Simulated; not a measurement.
# Electron–phonon scattering in BaNiAu in the AlB2 type

The plan: relax BaNiAu in the AlB2 type, check its phonons, and, if the lattice is stable, compute its Eliashberg function and ρ(T).

Main program and level: unnamed code; DFT PBE, scalar-relativistic, plane waves, PAW; PAW set soft_1.

The structure was built from a prototype and need not be the compound's stable phase.

**1. Set-up**

It takes space group P-6m2 (No. 187, hexagonal). Conventional cell: a = 4.645 Å, b = 4.645 Å, c = 4.877 Å, α = 90.00°, β = 90.00°, γ = 120.00°. Nearest to Ba lie 6 Au at 3.62 Å and 6 Ni at 3.62 Å. Nearest to Au lie 3 Ni at 2.68 Å and 6 Ba at 3.62 Å. Nearest to Ni lie 3 Au at 2.68 Å and 6 Ba at 3.62 Å. Farther neighbours are not listed.

As a file:

```cif
data_structure
_symmetry_space_group_name_H-M 'P 1'
_symmetry_Int_Tables_number 1
_cell_length_a 4.6450
_cell_length_b 4.6450
_cell_length_c 4.8773
_cell_angle_alpha 90.000
_cell_angle_beta 90.000
_cell_angle_gamma 120.000
_cell_volume 91.14
loop_
_atom_site_label
_atom_site_type_symbol
_atom_site_fract_x
_atom_site_fract_y
_atom_site_fract_z
_atom_site_occupancy
Ba1 Ba 0.00000 0.00000 0.00000 1
Au2 Au 0.33333 0.66667 0.50000 1
Ni3 Ni 0.66667 0.33333 0.50000 1
```

**2. Relaxation**

Lattice constant and positions set the bands and the force constants, so the cell is relaxed first.

The input, input.yaml:

```yaml
crystal:
  lattice:
    - [4.64504, 0.0, 0.0]
    - [-2.32252, 4.02273, 0.0]
    - [0.0, 0.0, 4.8773]
  atoms:
    - { symbol: Ba, position: [0.0, 0.0, 0.0] }
    - { symbol: Au, position: [0.33333333, 0.66666667, 0.5] }
    - { symbol: Ni, position: [0.66666667, 0.33333333, 0.5] }
kpoints:
  mp_grid: { grid: [9, 9, 6] }
hamiltonian:
  xc: pbe
  pseudopotentials: { kind: paw, paw: { folder: soft_1 } }
scf:
  occupations: { method: gaussian, width: 0.1 }
output:
  forces: true
  stress: true
  eigenvalues: true
relax:
  adjacent_minimum: "off"
  f_tol: 0.005
  max_steps: 80
  cell: { stress_tol: 0.05 }
```

Launch:

```sh
$ dft run input.yaml --threads 4 --pin off --max-ram 12288MiB --backend cpu --events-out ev --progress --plain --runs-dir out
```

Numbers of over 12 decimals in the logs are rounded to 6 here.

Log:

```text
Engine: dft, aarch64-unknown-linux-gnu
Pseudopotentials: kind: paw
Pseudopotential: Ba, paw, valence charge 10, recommended cutoff 420 eV (normal), soft_1/Ba.paw
Pseudopotential: Au, paw, valence charge 19, recommended cutoff 420 eV (normal), soft_1/Au.paw
Pseudopotential: Ni, paw, valence charge 18, recommended cutoff 420 eV (normal), soft_1/Ni.paw
Functional definition: PBE
  parameter kappa = 0.804
  parameter beta = 0.066725
  exchange = pbe_x(kappa = kappa, mu = beta*pi^2/3)
  correlation = pbe_c(beta = beta)
Crystal: 3 atoms, lattice volume = 91.136 Å³
Basis set: ecut = 420 eV, 1787 PW (Γ), exchange–correlation on 64×64×72 points (8 copies of the dense FFT grid, shifted against one another)
Bands: 29, of which v1, the nominal top of the filled ones, is band 24 counted from 1 (23 counted from 0)
Symmetry: 12 space group operations
Space group: P-6m2 (ITA 187), of the structure as read, at distance tolerance 4.5e-5 Å
k-points: 48 of 486 (time reversal used)
Non-local potential: Ba, projectors of the file, l = 0: 3, l = 1: 2, l = 2: 2, l = 3: 2
Non-local potential: Au, projectors of the file, l = 0: 3, l = 1: 2, l = 2: 2, l = 3: 1
Non-local potential: Ni, projectors of the file, l = 0: 3, l = 1: 2, l = 2: 3, l = 3: 1
PAW form: soft (Blöchl's): semilocal exchange-correlation on the pseudo side does not see the compensation charge
PAW one-centre angular grid: Ba, 194 points (default); XC on 64 Gauss nodes
PAW one-centre angular grid: Au, 590 points (default); XC on 64 Gauss nodes
PAW one-centre angular grid: Ni, 590 points (default); XC on 64 Gauss nodes
Initial density: superposition of atomic densities (chi_scale 0.1, normalization cell, long waves kept (reshape's long-wave potential 0.00 eV rms))
Initial wavefunctions: pseudopotential atomic-orbital guess
Functional: x = pbe(κ = 0.804, μ = 0.219515), c = pbe(β = 0.066725)
SCF iter   1: F=—  HF=-24959.445796 eV  |F-HF|=—  |Δ(HF+E_count)|=         —  Δρ=3.45e-1  dr2=1.97e2  ethr=3.10e-3  ⟨swp⟩=9.5  Hψ=7638  notcnv=0
preconditioner: auto → Kerker (q_TF=auto, 2.443 Å⁻¹)  [metal: Δε(μ)=0.016 eV  Ē_g=7.491 eV  σ=0.100 eV  W_gap=0.09  n_scr=20 (ndim 8)  ℏωp=20.9 eV  f_vac=0.000  D(μ)=5.58/eV (n_scr^D=58)]
SCF iter   2: F=—  HF=-24947.310230 eV  |F-HF|=—  |Δ(HF+E_count)|=    1.21e1  Δρ=2.49e-1  dr2=5.36e1  ethr=3.10e-3  ⟨swp⟩=4.0  Hψ=3999  notcnv=0  defer=28
SCF iter   3: F=—  HF=-24942.808808 eV  |F-HF|=—  |Δ(HF+E_count)|=    4.50e0  Δρ=6.17e-2  dr2=8.20e0  ethr=3.10e-3  ⟨swp⟩=3.2  Hψ=3286  notcnv=0  defer=41
SCF iter   4: F=—  HF=-24941.988956 eV  |F-HF|=—  |Δ(HF+E_count)|=   8.20e-1  Δρ=4.60e-2  dr2=3.43e0  ethr=3.10e-3  ⟨swp⟩=2.3  Hψ=2542  notcnv=0  defer=48
SCF iter   5: F=—  HF=-24941.614209 eV  |F-HF|=—  |Δ(HF+E_count)|=   3.75e-1  Δρ=3.20e-2  dr2=1.42e0  ethr=3.10e-3  ⟨swp⟩=2.6  Hψ=2219  notcnv=0  defer=46
SCF iter   6: F=—  HF=-24941.408771 eV  |F-HF|=—  |Δ(HF+E_count)|=   2.05e-1  Δρ=9.71e-3  dr2=1.72e-1  ethr=3.02e-3  ⟨swp⟩=2.6  Hψ=1965  notcnv=0  defer=43
SCF iter   7: F=—  HF=-24941.387965 eV  |F-HF|=—  |Δ(HF+E_count)|=   2.08e-2  Δρ=6.16e-3  dr2=7.21e-2  ethr=3.65e-4  ⟨swp⟩=1.2  Hψ=1472  notcnv=0  defer=43
SCF iter   8: F=—  HF=-24941.374299 eV  |F-HF|=—  |Δ(HF+E_count)|=   1.37e-2  Δρ=1.78e-3  dr2=3.80e-3  ethr=1.53e-4  ⟨swp⟩=2.2  Hψ=1981  notcnv=0  defer=43
SCF iter   9: F=—  HF=-24941.374361 eV  |F-HF|=—  |Δ(HF+E_count)|=   6.15e-5  Δρ=5.21e-4  dr2=3.37e-4  ethr=8.09e-6  ⟨swp⟩=1.6  Hψ=1791  notcnv=0  defer=43
SCF iter  10: F=—  HF=-24941.374394 eV  |F-HF|=—  |Δ(HF+E_count)|=   3.28e-5  Δρ=1.89e-4  dr2=4.06e-5  ethr=7.18e-7  ⟨swp⟩=2.1  Hψ=1780  notcnv=0  defer=43
SCF iter  11: F=—  HF=-24941.374388 eV  |F-HF|=—  |Δ(HF+E_count)|=   5.33e-6  Δρ=5.82e-5  dr2=3.45e-6  ethr=8.65e-8  ⟨swp⟩=2.0  Hψ=1754  notcnv=0  defer=43
SCF iter  12: F=—  HF=-24941.374389 eV  |F-HF|=—  |Δ(HF+E_count)|=   4.40e-7  Δρ=1.99e-5  dr2=6.52e-7  ethr=7.35e-9  ⟨swp⟩=2.0  Hψ=1651  notcnv=0  defer=44
SCF iter  13: F=-24941.374389 eV  HF=-24941.374389 eV  |F-HF|=2.35e-8  |Δ(HF+E_count)|=   2.86e-8  Δρ=5.92e-6  dr2=7.23e-8  ethr=2.13e-10  ⟨swp⟩=11.5  Hψ=8143  notcnv=0
SCF 1 converged in 13 iterations: F = -24941.374389 eV  dr2 = 7.23e-8
  greatest PAW one-centre occupation: 1.001 electrons in one spin orbital (limit 2), on the Ni atom at site 2 (counted from 0), in its partial waves of l = 1
relax step   1: F+E_penalty+E_count = -24941.37438876 eV  Δ(F+E_penalty+E_count) = +0.000e0 eV  max|allowed force component| = 6.785e-17 eV/Å  Δτ_max = 0.0000 Å  P = -5.779 GPa  Ω = 91.136 Å³  (13 SCF iters, dr2 threshold 1.00e-7 eV, accepted)
Crystal: 3 atoms, lattice volume = 78.900 Å³
Basis set: ecut = 420 eV, 1545 PW (Γ), exchange–correlation on 64×64×72 points (8 copies of the dense FFT grid, shifted against one another)
Initial density: handed on by an earlier stage of this run
Initial wavefunctions: those handed on with the density
iter 1 solved again at ethr=2.53e-3 eV; its pass at ethr=3.10e-3 eV (dr2=1.19e0 eV) is discarded
SCF iter   1: F=—  HF=-24941.853584 eV  |F-HF|=—  |Δ(HF+E_count)|=         —  Δρ=3.14e-2  dr2=1.20e0  ethr=2.53e-3  ⟨swp⟩=1.0  Hψ=8118  notcnv=0
preconditioner: auto → Kerker (q_TF=auto, 2.503 Å⁻¹)  [metal: Δε(μ)=0.048 eV  Ē_g=7.471 eV  σ=0.100 eV  W_gap=0.27  n_scr=20 (ndim 8)  ℏωp=22.5 eV  f_vac=0.000  D(μ)=2.21/eV (n_scr^D=20)]
SCF iter   2: F=—  HF=-24941.702824 eV  |F-HF|=—  |Δ(HF+E_count)|=   1.51e-1  Δρ=1.30e-2  dr2=2.81e-1  ethr=2.53e-3  ⟨swp⟩=1.9  Hψ=1530  notcnv=0
SCF iter   3: F=—  HF=-24941.650086 eV  |F-HF|=—  |Δ(HF+E_count)|=   5.27e-2  Δρ=2.95e-3  dr2=1.49e-2  ethr=5.98e-4  ⟨swp⟩=2.0  Hψ=2411  notcnv=0  defer=38
SCF iter   4: F=—  HF=-24941.646458 eV  |F-HF|=—  |Δ(HF+E_count)|=   3.63e-3  Δρ=2.12e-3  dr2=4.09e-3  ethr=3.16e-5  ⟨swp⟩=2.1  Hψ=1901  notcnv=0  defer=38
SCF iter   5: F=—  HF=-24941.645948 eV  |F-HF|=—  |Δ(HF+E_count)|=   5.10e-4  Δρ=7.66e-4  dr2=3.73e-4  ethr=8.71e-6  ⟨swp⟩=2.3  Hψ=1737  notcnv=0  defer=38
SCF iter   6: F=—  HF=-24941.645911 eV  |F-HF|=—  |Δ(HF+E_count)|=   3.70e-5  Δρ=1.99e-4  dr2=4.92e-5  ethr=7.95e-7  ⟨swp⟩=2.9  Hψ=2260  notcnv=0  defer=38
SCF iter   7: F=—  HF=-24941.645921 eV  |F-HF|=—  |Δ(HF+E_count)|=   9.71e-6  Δρ=7.91e-5  dr2=4.00e-6  ethr=1.05e-7  ⟨swp⟩=2.0  Hψ=1982  notcnv=0  defer=40
SCF iter   8: F=—  HF=-24941.645921 eV  |F-HF|=—  |Δ(HF+E_count)|=   2.47e-7  Δρ=3.37e-5  dr2=1.08e-6  ethr=8.51e-9  ⟨swp⟩=2.0  Hψ=2399  notcnv=0  defer=40
SCF iter   9: F=-24941.645921 eV  HF=-24941.645921 eV  |F-HF|=7.11e-8  |Δ(HF+E_count)|=   3.41e-7  Δρ=1.67e-5  dr2=2.67e-7  ethr=6.38e-10  ⟨swp⟩=9.8  Hψ=6774  notcnv=0
SCF 2 converged in 9 iterations: F = -24941.645921 eV  dr2 = 2.67e-7
relax step   2: F+E_penalty+E_count = -24941.64592090 eV  Δ(F+E_penalty+E_count) = -2.715e-1 eV  max|allowed force component| = 4.934e-17 eV/Å  Δτ_max = 0.0000 Å  P = -0.470 GPa  Ω = 78.900 Å³  energy of the carried Pulay correction = +2.164e-3 eV  (9 SCF iters, dr2 threshold 3.00e-7 eV, accepted)
Crystal: 3 atoms, lattice volume = 77.810 Å³
Basis set: ecut = 420 eV, 1509 PW (Γ), exchange–correlation on 64×64×72 points (8 copies of the dense FFT grid, shifted against one another)
iter 1 solved again at ethr=2.87e-5 eV; its pass at ethr=3.10e-3 eV (dr2=1.35e-2 eV) is discarded
SCF iter   1: F=—  HF=-24941.650700 eV  |F-HF|=—  |Δ(HF+E_count)|=         —  Δρ=3.72e-3  dr2=1.34e-2  ethr=2.87e-5  ⟨swp⟩=1.0  Hψ=7785  notcnv=0
preconditioner: auto → Kerker (q_TF=auto, 2.508 Å⁻¹)  [metal: Δε(μ)=0.048 eV  Ē_g=7.677 eV  σ=0.100 eV  W_gap=0.26  n_scr=20 (ndim 8)  ℏωp=22.7 eV  f_vac=0.000  D(μ)=2.41/eV (n_scr^D=20)]
SCF iter   2: F=—  HF=-24941.649348 eV  |F-HF|=—  |Δ(HF+E_count)|=   1.35e-3  Δρ=1.53e-3  dr2=3.02e-3  ethr=2.85e-5  ⟨swp⟩=1.0  Hψ=1392  notcnv=0
SCF iter   3: F=—  HF=-24941.648852 eV  |F-HF|=—  |Δ(HF+E_count)|=   4.96e-4  Δρ=3.35e-4  dr2=1.57e-4  ethr=6.43e-6  ⟨swp⟩=2.1  Hψ=1648  notcnv=0
SCF iter   4: F=—  HF=-24941.648834 eV  |F-HF|=—  |Δ(HF+E_count)|=   1.78e-5  Δρ=2.53e-4  dr2=4.48e-5  ethr=3.34e-7  ⟨swp⟩=2.0  Hψ=1840  notcnv=0
SCF iter   5: F=—  HF=-24941.648829 eV  |F-HF|=—  |Δ(HF+E_count)|=   4.74e-6  Δρ=7.91e-5  dr2=4.72e-6  ethr=9.53e-8  ⟨swp⟩=1.9  Hψ=1559  notcnv=0
SCF iter   6: F=—  HF=-24941.648829 eV  |F-HF|=—  |Δ(HF+E_count)|=   6.36e-7  Δρ=2.14e-5  dr2=6.52e-7  ethr=1.00e-8  ⟨swp⟩=2.7  Hψ=2260  notcnv=0
SCF iter   7: F=-24941.648829 eV  HF=-24941.648829 eV  |F-HF|=1.22e-8  |Δ(HF+E_count)|=   3.46e-8  Δρ=8.71e-6  dr2=6.35e-8  ethr=6.38e-10  ⟨swp⟩=6.2  Hψ=6405  notcnv=0
SCF 3 converged in 7 iterations: F = -24941.648829 eV  dr2 = 6.35e-8
relax step   3: F+E_penalty+E_count = -24941.64882873 eV  Δ(F+E_penalty+E_count) = -2.908e-3 eV  max|allowed force component| = 1.049e-16 eV/Å  Δτ_max = 0.0000 Å  P = +0.156 GPa  Ω = 77.810 Å³  energy of the carried Pulay correction = +2.358e-3 eV  (7 SCF iters, dr2 threshold 3.00e-7 eV, accepted)
[...]
relax step   4: F+E_penalty+E_count = -24941.64903307 eV  Δ(F+E_penalty+E_count) = -2.043e-4 eV  max|allowed force component| = 7.093e-17 eV/Å  Δτ_max = 0.0000 Å  P = +0.004 GPa  Ω = 77.966 Å³  energy of the carried Pulay correction = +2.324e-3 eV  (6 SCF iters, dr2 threshold 1.37e-7 eV, accepted)
Basis set: ecut = 420 eV, 1509 PW (Γ), exchange–correlation on 60×60×64 points (8 copies of the dense FFT grid, shifted against one another)
Initial wavefunctions: pseudopotential atomic-orbital guess (no wavefunctions were taken with the density)
iter 1 solved again at ethr=6.73e-6 eV; its pass at ethr=3.10e-3 eV (dr2=3.16e-3 eV) is discarded
SCF iter   1: F=—  HF=-24941.646252 eV  |F-HF|=—  |Δ(HF+E_count)|=         —  Δρ=2.59e-4  dr2=1.38e-5  ethr=6.73e-6  ⟨swp⟩=2.0  Hψ=8991  notcnv=0
eigensolver tolerance schedule: the retry pair's looser diagonalisation over-reported the residual by 228.94 of it (diagonalisation noise at 0.99 of the residual, at the tolerance the schedule requests for it); recorded, not acted on — ethr = c·dr2/N_el stays at c = 1.0e-1
preconditioner: auto → Kerker (q_TF=auto, 2.508 Å⁻¹)  [metal: Δε(μ)=0.048 eV  Ē_g=7.683 eV  σ=0.100 eV  W_gap=0.26  n_scr=20 (ndim 8)  ℏωp=22.6 eV  f_vac=0.000  D(μ)=2.47/eV (n_scr^D=20)]
SCF iter   2: F=—  HF=-24941.646256 eV  |F-HF|=—  |Δ(HF+E_count)|=   3.54e-6  Δρ=2.13e-4  dr2=1.73e-5  ethr=2.93e-8  ⟨swp⟩=2.0  Hψ=2526  notcnv=0
SCF iter   3: F=—  HF=-24941.646254 eV  |F-HF|=—  |Δ(HF+E_count)|=   2.30e-6  Δρ=5.13e-5  dr2=1.13e-6  ethr=2.93e-8  ⟨swp⟩=2.1  Hψ=1676  notcnv=0
SCF iter   4: F=—  HF=-24941.646261 eV  |F-HF|=—  |Δ(HF+E_count)|=   7.49e-6  Δρ=1.28e-5  dr2=1.10e-7  ethr=2.41e-9  ⟨swp⟩=2.0  Hψ=1623  notcnv=0
SCF iter   5: F=—  HF=-24941.646261 eV  |F-HF|=—  |Δ(HF+E_count)|=   2.34e-8  Δρ=7.35e-6  dr2=4.39e-8  ethr=2.34e-10  ⟨swp⟩=1.4  Hψ=1827  notcnv=0
SCF iter   6: F=—  HF=-24941.646261 eV  |F-HF|=—  |Δ(HF+E_count)|=   2.17e-9  Δρ=1.19e-6  dr2=1.36e-9  ethr=9.34e-11  ⟨swp⟩=1.0  Hψ=1392  notcnv=0
SCF iter   7: F=—  HF=-24941.646261 eV  |F-HF|=—  |Δ(HF+E_count)|=  2.69e-10  Δρ=3.27e-7  dr2=1.58e-10  ethr=2.89e-12  ⟨swp⟩=2.5  Hψ=2269  notcnv=0
SCF iter   8: F=-24941.646261 eV  HF=-24941.646261 eV  |F-HF|=1.46e-11  |Δ(HF+E_count)|=    0.00e0  Δρ=1.10e-7  dr2=1.15e-11  ethr=1.00e-12  ⟨swp⟩=6.5  Hψ=6483  notcnv=0
SCF 5 converged in 8 iterations: F = -24941.646261 eV  dr2 = 1.15e-11
relax step   5: F+E_penalty+E_count = -24941.64626115 eV  Δ(F+E_penalty+E_count) = +2.772e-3 eV  max|allowed force component| = 4.626e-17 eV/Å  Δτ_max = 0.0000 Å  P = +0.011 GPa  Ω = 77.966 Å³  stress off target by 1.80e-2 GPa  SCF on the basis re-selected at this cell (its energy is not comparable with the rows above)  (8 SCF iters)
basis re-selected at this cell: Δ(F+E_penalty+E_count) = +2.772e-3 eV, ΔP = +0.007 GPa vs the last step (what re-selecting the basis moved, of the pressure what is left beyond the Pulay correction that the steps carried, after the strain that the cell walked since its last selection, with what the two solves' SCF thresholds leave and, on support functions, any second-order correction that the steps lacked; it is no measure of the basis error at this ecutwfc). The dense FFT grid was sized anew with the basis: this SCF ran on 30×30×32 points, the steps before it on 32×32×36, so part of this shift can come from that change (see relax.cell in the input reference). [rest of the remark cut]
SCF converged after 8 iterations
Free energy (F): -24941.646261 eV
Harris-Foulkes:  -24941.646261 eV  (|F-HF|=1.46e-11)
Internal energy: -24941.633906 eV  (E = F + TS)
E sigma→0 (E₀):  -24941.640084 eV
Entropy (-TS):   -0.012355 eV (-4.118 meV/atom)
Fermi energy:    11.541467 eV
--- Per-component energies (eV) ---
  E_band       = -789.260865
  E_kinetic    = 1078.251318
  E_local      = -7581.177025  (includes V_loc(G=0)·N_el)
  E_nonlocal   = 75.923929
  E_hartree    = 3610.076005
  E_xc         = -525.106894
  E_vxc        = -533.388988  (∫ρ·V_xc dr)
  E_paw        = -16589.521589  (= ΣΔE_a)
  E_vpaw       = -1049.024863  (= ΣTr[D̂ρ^β])
  E_aug_tail   = 0.002578  (compensation charges beyond the density's cutoff)
  E_ewald      = -5010.082228
  E_smearing   = -0.012355  (= −TS)
  E_closure    = -0.000000  (closes the sum)
  Σ components = -24941.646261   (vs F -24941.646261, Δ=0.00e0)
--- Forces (eV/Å), atoms counted from 1 ---
  atom   1  Ba     0.00000000    -0.00000000     0.00000000
  atom   2  Au    -0.00000000    -0.00000000     0.00000000
  atom   3  Ni     0.00000000     0.00000000     0.00000000
  max |Σ_I F_I| component: 2.78e-17 eV/Å
--- Stress (GPa, compression-positive) ---
        0.017979       0.000000       0.000000
       -0.000000       0.017979       0.000000
        0.000000       0.000000      -0.002630
  P = ⅓ Tr σ = 0.0111 GPa (0.111 kbar)
--- Band table (eV; the first three rows and the last of 48) ---
  k-point 0: bands = [... 20 lower, 10.4109, 10.6710, 10.6710, 13.4051, 13.4051, 13.4201, 14.1960, 16.3710, ... 1 higher]
  k-point 1: bands = [... 20 lower, 10.4478, 10.6935, 10.6935, 12.4770, 13.6697, 13.6697, 14.6166, 16.2829, ... 1 higher]
  k-point 2: bands = [... 20 lower, 10.3621, 10.7237, 10.7237, 11.1245, 14.3732, 14.3732, 15.4909, 15.8544, ... 1 higher]
  k-point 47: bands = [... 20 lower, 10.7665, 10.7821, 10.8770, 11.2767, 12.6845, 12.8338, 12.9775, 16.6723, ... 1 higher]
--- Relaxed structure (4 steps of the walk, 4 accepted, 1 SCFs on fresh bases) ---
  F+E_penalty+E_count = -24941.64626115 eV   max|allowed force component| = 4.626e-17 eV/Å   (the final SCF, on the basis selected at the relaxed cell)
  cell:  # Å, volume = 77.9661 Å³
    - [4.434015, 0, 0.0]
    - [-2.217008, 3.839970, 0.0]
    - [0.0, 0.0, 4.579109]
  atoms:
    - { symbol: Ba, position: [0, 0, 0.0] }
    - { symbol: Au, position: [0.333333, 0.666667, 0.500000] }
    - { symbol: Ni, position: [0.666667, 0.333333, 0.500000] }
```

Run time: 20 s. Hardware: 4 threads of Arm Neoverse V2, shared host; peak memory 0.48 GiB.

This run has no spin polarisation, although Ni can carry a moment.

Step by step:

| step | energy less that of the first step (eV) | largest force component (eV/Å) | pressure (GPa) | volume (Å³) |
| --- | --- | --- | --- | --- |
| 1 | 0.0000 | 0.0000 | -5.78 | 91.14 |
| 2 | -0.2715 | 0.0000 | -0.47 | 78.90 |
| 3 | -0.2744 | 0.0000 | 0.16 | 77.81 |
| 4 | -0.2746 | 0.0000 | 0.00 | 77.97 |
| 5* | -0.2719 | 0.0000 | 0.01 | 77.97 |

Relaxation steps marked * repeat the geometry before them on a plane-wave basis chosen anew for their cell, so energy and pressure can jump there.

The run keeps the 12 symmetry operations that it works with, so distortions that break them were not tested.

```
conventional cell, symmetrised  before  after   change
                         a (Å)   4.645  4.434   -4.5 %
                         b (Å)   4.645  4.434   -4.5 %
                         c (Å)   4.877  4.579   -6.1 %
              volume (Å³/atom)   30.38  25.99  -14.5 %
```

The relaxed structure:

```xyz
3
Lattice="4.4340 0.0000 0.0000 -2.2170 3.8400 0.0000 0.0000 0.0000 4.5791" Properties=species:S:1:pos:R:3 pbc="T T T"
Ba    0.0000    0.0000    0.0000
Au    0.0000    2.5600    2.2896
Ni    2.2170    1.2800    2.2896
```

Numbers from this step:

* pressure: 0.01111 GPa
* volume per atom: 25.99 Å³/atom
* metallic on mesh: yes
* gap on the k-mesh: 0 eV

The largest force is now zero by symmetry and the largest stress component 0.018 GPa.

**3. Relaxing cell and atoms**

The cell moved far, so the relaxation is started again from the new cell to confirm it.

input.yaml, the sections that differ from step 2:

```yaml
crystal:
  lattice:
    - [4.4340154096, 0.0, 0.0]
    - [-2.2170077048, 3.8399699855, 0.0]
    - [0.0, 0.0, 4.5791087729]
  atoms:
    - { symbol: Ba, position: [0.0, 0.0, 0.0] }
    - { symbol: Au, position: [0.3333333333, 0.6666666667, 0.5] }
    - { symbol: Ni, position: [0.6666666667, 0.3333333333, 0.5] }
# kpoints, hamiltonian, scf, output, relax: as in step 2
```

Log:

```text
[the first part of the log is left out]
  E_vxc        = -533.388983  (∫ρ·V_xc dr)
  E_paw        = -16589.521599  (= ΣΔE_a)
  E_vpaw       = -1049.024791  (= ΣTr[D̂ρ^β])
  E_aug_tail   = 0.002578  (compensation charges beyond the density's cutoff)
  E_ewald      = -5010.082228
  E_smearing   = -0.012355  (= −TS)
  E_closure    = -0.000000  (closes the sum)
  Σ components = -24941.646261   (vs F -24941.646261, Δ=0.00e0)
[...]
--- Stress (GPa, compression-positive) ---
        0.017968       0.000000       0.000000
        0.000000       0.017968       0.000000
        0.000000       0.000000      -0.002627
  P = ⅓ Tr σ = 0.0111 GPa (0.111 kbar)
--- Band table (eV; the first three rows and the last of 48) ---
[...]
--- Relaxed structure (1 steps of the walk, 1 accepted, 1 SCFs on fresh bases) ---
[...]
cell:  # Å, volume = 77.9661 Å³
    - [4.434015, 0.0, 0.0]
    - [-2.217008, 3.839970, 0.0]
    - [0.0, 0.0, 4.5791087729]
  atoms:
    - { symbol: Ba, position: [0.0, 0.0, 0.0] }
    - { symbol: Au, position: [0.333333, 0.666667, 0.500000] }
    - { symbol: Ni, position: [0.666667, 0.333333, 0.500000] }
```

Wall time 8.2 s (4 threads); peak memory 0.44 GiB; 32 s of CPU time.

Little changed from the start: no atom moved by 0.005 Å and no cell edge by 0.1 %.

This step gave:

| Quantity | Value |
| --- | --- |
| pressure | 0.01110 GPa |

The largest force is now zero by symmetry and the largest stress component 0.018 GPa.

(Part 1 of 3 ends here.)

[Logs are printed without paths, hosts, clocks, repeated set-up lines and the standing remarks that a program may print on its own settings, such as how far it seeks lower states.]

[Hosts, paths, dates, database ids (printed as entryN), source tags and the programs' standing remarks are cut or masked in the printed files.]
